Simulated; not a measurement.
# Mg-Sc-Sc-Mg stack of (100) layers: electron–phonon coupling and resistivity, part 2 of 2

The plan: relax Mg-Sc-Sc-Mg stack of (100) layers, check its phonons, and, if the lattice is stable, compute its Eliashberg function and ρ(T).

DFT PBEsol, scalar-relativistic, plane waves, PAW; PAW set soft_1.

So far, coupling constant λ: step 5 (electron–phonon run: q 2×2×1, k 6×6×1, scattering 8×8×1) 0.450; step 6 (k-mesh 8×8×1, scattering mesh 12×12×1) 0.425; step 7 (k-mesh 8×8×1, scattering mesh 16×16×1) 0.386. Also log mean phonon energy ħω_log (meV): step 5 18.2; step 6 18.7; step 7 18.4.

## Step 8: Electron–phonon run: q 3×3×1, k 9×9×1, scattering 12×12×1

The next rung changes the q mesh, which sets the reach of the force constants and couplings; the k mesh of the density and its response; the scattering mesh, which samples the Fermi surface; the phonon self-energy between the q points, now taken in.

input.yaml

```yaml
crystal:
  lattice:
    - [3.1867580961, 0.0, 0.0]
    - [0.0, 3.1867580961, 0.0]
    - [0.0, 0.0, 37.7304621109]
  atoms:
    - { symbol: Mg, position: [0.0, 0.0, 0.1500216829] }
    - { symbol: Sc, position: [0.5, 0.5, 0.2086648112] }
    - { symbol: Sc, position: [0.0, 0.0, 0.2674817557] }
    - { symbol: Mg, position: [0.5, 0.5, 0.326124884] }
  periodic: [true, true, false]
kpoints:
  mp_grid: { grid: [9, 9, 1] }
hamiltonian:
  xc: pbesol
  pseudopotentials: { kind: paw, paw: { folder: soft_1 }, xc_functional: pbe }
scf:
  occupations: { method: methfessel_paxton, width: 0.2 }
output:
  eigenvalues: true
phonons:
  method: dfpt
  qmesh: [3, 3, 1]
  temperatures: { t_max: 1000, t_step: 50 }
  qpath:
    path: [[0.0, 0.0, 0.0], [0.0, 0.5, 0.0], [0.5, 0.5, 0.0], [0.0, 0.0, 0.0]]
    npoints: 10
  electrical_resistivity:
    mesh: [12, 12, 1]
    temperatures: [20.0, 50.0, 77.0, 100.0, 150.0, 200.0, 300.0, 400.0, 600.0, 800.0]
  superconductivity: { mesh: [12, 12, 1] }
```

Run with:

```console
$ dft run input.yaml --threads 4 --pin off --max-ram 12288MiB --backend cpu --events-out ev --progress --plain --runs-dir out
```

It took 9.4 min on 4 threads of Arm Neoverse V2, shared host; peak memory 7.4 GiB.

Numbers from this step:

| Quantity | Value |
| --- | --- |
| zero point energy | 0.1221 eV/cell |
| highest frequency, solved or plainly interpolated | 227.8 cm⁻¹ |
| sheet resistance 300K | 325.6 Ω/square, mean in the plane |
| resistivity at 300 K | 122.9 μΩ cm, mean of the axes, of the whole cell with its vacuum |
| coupling constant λ | 0.4313 |
| density of states at the Fermi level | 2.328 states/eV a spin and cell |
| log mean phonon energy ħω_log | 17.49 meV |
| transport coupling constant λ_tr | 0.4483, 0.4483, 0 (xx, yy, zz) |
| Drude plasma energy | 2.009, 2.009, 0 eV (xx, yy, zz), of the whole cell with its vacuum |
| second-moment phonon energy ħω₂ | 19.80 meV |

Solved on the 3×3×1 mesh alone; all other wavevectors are interpolated. The phonon branches at the labelled points (cm⁻¹):

| point | branch 1 | branch 2 | branch 3 | branch 4 | branch 9 | branch 10 | branch 11 | branch 12 |
| --- | --- | --- | --- | --- | --- | --- | --- | --- |
| Γ | 0 | 0 | 0 | 98 | 193 | 199 | 199 | 228 |
| halfway | 58 | 81 | 97 | 106 | 183 | 191 | 213 | 214 |
| X | 107 | 107 | 124 | 124 | 212 | 212 | 223 | 223 |
| halfway | 142 | 142 | 160 | 160 | 214 | 214 | 216 | 216 |
| M | 173 | 173 | 182 | 182 | 222 | 222 | 226 | 226 |
| halfway | 115 | 120 | 141 | 153 | 182 | 204 | 205 | 210 |
| Γ | 0 | 0 | 0 | 98 | 193 | 199 | 199 | 228 |

By its own test the run is not converged in the mesh. λ = 0.431 and 326 Ω per square at 300 K, against 0.425 and 317 in the run with q 2×2×1, k 8×8×1, scattering 12×12×1 (+1.4 % and +2.8 %). The run's own test puts 10 % between its two finest meshes on the component of the resistivity at 300 K that moves most, more than that change; on the next coarser mesh the mean ρ changes by +5.4 % between the two runs, against +2.8 % on the finest.

## Step 9: All levels side by side

Times are for 4 threads of Arm Neoverse V2, shared host. The series side by side:

| no. | run | sheet resistance 300K (Ω/square, mean in the plane) | coupling constant λ | log mean phonon energy ħω_log (meV) | time | memory (GiB) |
| --- | --- | --- | --- | --- | --- | --- |
| 1 | q 2×2×1, k 6×6×1, scattering 8×8×1 | 237.1 | 0.4504 | 18.25 | 2.7 min | 2.6 |
| 2 | q 2×2×1, k 8×8×1, scattering 12×12×1 | 316.8 | 0.4252 | 18.67 | 3.8 min | 3.1 |
| 3 | q 2×2×1, k 8×8×1, scattering 16×16×1 | 263.1 | 0.3862 | 18.42 | 3.8 min | 3.0 |
| 4 | q 3×3×1, k 9×9×1, scattering 12×12×1 | 325.6 | 0.4313 | 17.49 | 9.4 min | 7.4 |

The runs together, line α²F. Eliashberg function α²F, α²F against phonon energy; read off at these points:

| phonon energy (meV) | q 2×2×1, k 6×6×1, scattering 8×8×1 | q 2×2×1, k 8×8×1, scattering 12×12×1 | q 2×2×1, k 8×8×1, scattering 16×16×1 | q 3×3×1, k 9×9×1, scattering 12×12×1 |
| --- | --- | --- | --- | --- |
| 1.0 | 1.8e-4 | 1.9e-4 | 3.1e-4 | 2.9e-4 |
| 2.0 | 0.00126 | 0.00146 | 0.00210 | 0.00199 |
| 3.0 | 0.00433 | 0.00349 | 0.00354 | 0.00473 |
| 4.0 | 0.00781 | 0.00525 | 0.00495 | 0.00581 |
| 5.0 | 0.0112 | 0.00682 | 0.00857 | 0.00772 |
| 6.0 | 0.0147 | 0.0124 | 0.0104 | 0.0124 |
| 7.0 | 0.0176 | 0.0159 | 0.0144 | 0.0218 |
| 8.0 | 0.0220 | 0.0184 | 0.0162 | 0.0237 |
| 9.0 | 0.0314 | 0.0220 | 0.0195 | 0.0280 |
| 10.0 | 0.0376 | 0.0230 | 0.0230 | 0.0308 |
| 11.0 | 0.0372 | 0.0293 | 0.0278 | 0.0469 |
| 12.0 | 0.0394 | 0.0339 | 0.0364 | 0.0572 |
| 13.0 | 0.0586 | 0.0730 | 0.0620 | 0.0963 |
| 14.0 | 0.101 | 0.0880 | 0.0699 | 0.112 |
| 15.0 | 0.137 | 0.130 | 0.116 | 0.152 |
| 16.0 | 0.214 | 0.272 | 0.246 | 0.226 |
| 16.1 | 0.233 | 0.254 | 0.223 | 0.218 |
| 17.0 | 0.206 | 0.194 | 0.172 | 0.244 |
| 18.0 | 0.233 | 0.198 | 0.186 | 0.288 |
| 19.0 | 0.349 | 0.245 | 0.223 | 0.202 |
| 20.0 | 0.214 | 0.327 | 0.307 | 0.279 |
| 21.0 | 0.221 | 0.197 | 0.200 | 0.271 |
| 22.0 | 0.371 | 0.373 | 0.347 | 0.350 |
| 22.2 | 0.471 | 0.359 | 0.371 | 0.335 |
| 22.9 | 0.392 | 0.311 | 0.286 | 0.250 |
| 23.0 | 0.362 | 0.303 | 0.281 | 0.241 |
| 24.0 | 0.308 | 0.283 | 0.240 | 0.184 |
| 25.0 | 0.136 | 0.140 | 0.108 | 0.0953 |
| 26.0 | 0.147 | 0.280 | 0.224 | 0.315 |
| 26.6 | 0.438 | 0.625 | 0.537 | 0.388 |
| 26.8 | 0.446 | 0.499 | 0.563 | 0.404 |
| 27.0 | 0.438 | 0.342 | 0.388 | 0.383 |
| 27.7 | 0.535 | 0.413 | 0.332 | 0.342 |
| 28.0 | 0.529 | 0.503 | 0.398 | 0.304 |
| 28.2 | 0.502 | 0.533 | 0.498 | 0.256 |
| 29.0 | 0.182 | - | - | - |

## Step 10: Results

```
run                                             : PBEsol, q 3×3×1, k 9×9×1, scattering 12×12×1
coupling constant λ                             : 0.431
log mean phonon energy ħω_log                   : 17.5 meV
states at the Fermi level                       : 2.33 states/eV/spin/cell
sheet resistance at 300 K                       : 326 Ω per square
change between its two finest scattering meshes : λ 2 %, resistivity at 300 K 10 %
time of that run                                : 9.4 min
```

**Reading.** On the last rung that gave a resistivity at the base settings (q 3×3×1, k 9×9×1, scattering 12×12×1), Mg-Sc-Sc-Mg stack of (100) layers has λ = 0.43 and a phonon-limited sheet resistance of 326 Ω per square at 300 K. Across the runs of step 9 the sheet resistance 300K runs from 237 Ω/square, mean in the plane (q 2×2×1, k 6×6×1, scattering 8×8×1) to 326 Ω/square, mean in the plane (q 3×3×1, k 9×9×1, scattering 12×12×1), while the wall time spans a factor of 3.5. The coupling is moderate (λ = 0.43), so phonons raise the electrons' mass at the Fermi surface by about 43 %. Values of ρ(T) under 50 K rest on the softest modes, mostly interpolated ones, and are the least sure of the table. The high-temperature form ρ = 2π k_B T λ_tr/(ħ ε₀ ω_p²) gives 134 μΩ cm along x at 300 K, against 123 from the Boltzmann equation. Ziman's lowest order at 300 K, 128, lies between: the step down to it comes mostly from the finite phonon energies, and the full solution lies lower still, since it lets the current shift to the states that scatter least. By their share in the modes' patterns, Sc atoms take 58 % of λ. The three lowest branches give 38 % of λ. By the run's own test, which takes the component that moves most, the resistivity at 300 K moves by 10 % between its two finest scattering meshes, so it is not converged. In the run quoted no mode is imaginary at the wavevectors of the 3×3×1 mesh; wavevectors off that mesh are interpolated. Only scattering by harmonic phonons counts; impurities, grain boundaries and thermal expansion are left out. The resistivity belongs to the whole cell, vacuum included; the sheet resistance is the quantity that does not depend on the vacuum. The PAW files were made for PBE; under other functionals the run regenerates their frozen core. The c of the given cell is the typed one; the program laid its own vacuum and ran the layer in a cell 37.7 Å high. The structure was built by hand as an ordered model, and its stability against other phases was not tested.

[Logs are printed without paths, hosts, clocks, repeated set-up lines and the standing remarks that a program may print on its own settings, such as how far it seeks lower states.]

[Hosts, paths, dates, database ids (printed as entryN), source tags and the programs' standing remarks are cut or masked in the printed files.]
